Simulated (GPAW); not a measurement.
Computed results, one entry a study.

```json
{"subject": "HfSi2N4 monolayer in an electric field", "lattice_ang": [[3.0072, 0.0, 0.0], [-1.5036, 2.6043, 0.0], [0.0, 0.0, 23.0261]], "atoms": [["N", 0.0, 0.0, 0.3474], ["Si", 0.3333, 0.6667, 0.3689], ["N", 0.3333, 0.6667, 0.445], ["Hf", 1.0, 0.0, 0.5], ["N", 0.3333, 0.6667, 0.555], ["Si", 0.3333, 0.6667, 0.6311], ["N", 1.0, 0.0, 0.6526]], "method": "GPAW, PAW setups; slab in vacuum (and 2 further levels or steps)", "program": "GPAW 26.7.0", "settings_of_one_run": "mode pw, cutoff 500 eV, PBE, k mesh (12, 12), fermi-dirac smearing, smearing width 0.05 eV, nbands 200, dipole on, probe 5.8 Å, vac 8 Å", "cost": "9 runs, 49 min in all on 1 thread of Arm Neoverse V1, shared host (the runs of this entry)", "notes": "The layer’s cell and atoms come from the relaxation; spin-orbit coupling and temperature are left out.", "results": {"work_function_upper_and_lower_face_fermi_level_placed_in_the_gap_by_the_smearing": "5.669 and 5.661 eV", "ionisation_energy_from_the_upper_face_highest_filled_level_on_the_mesh": "6.37 eV", "electron_affinity_from_the_upper_face_lowest_empty_kohn_sham_level_on_the_mesh": "4.87 eV", "dipole_along_the_normal": "-4.7e-4 e Å, near the numerical noise", "induced_dipole_per_field": "0.348 e Å per V/Å", "out_of_plane_polarisability_per_area_alpha_eps_0_a": "8.05 Å"}}
```

[Logs are printed without paths, hosts, clocks, repeated set-up lines and the standing remarks that a program may print on its own settings, such as how far it seeks lower states.]

[Hosts, paths, dates, database ids (printed as entryN), source tags and the programs' standing remarks are cut or masked in the printed files.]
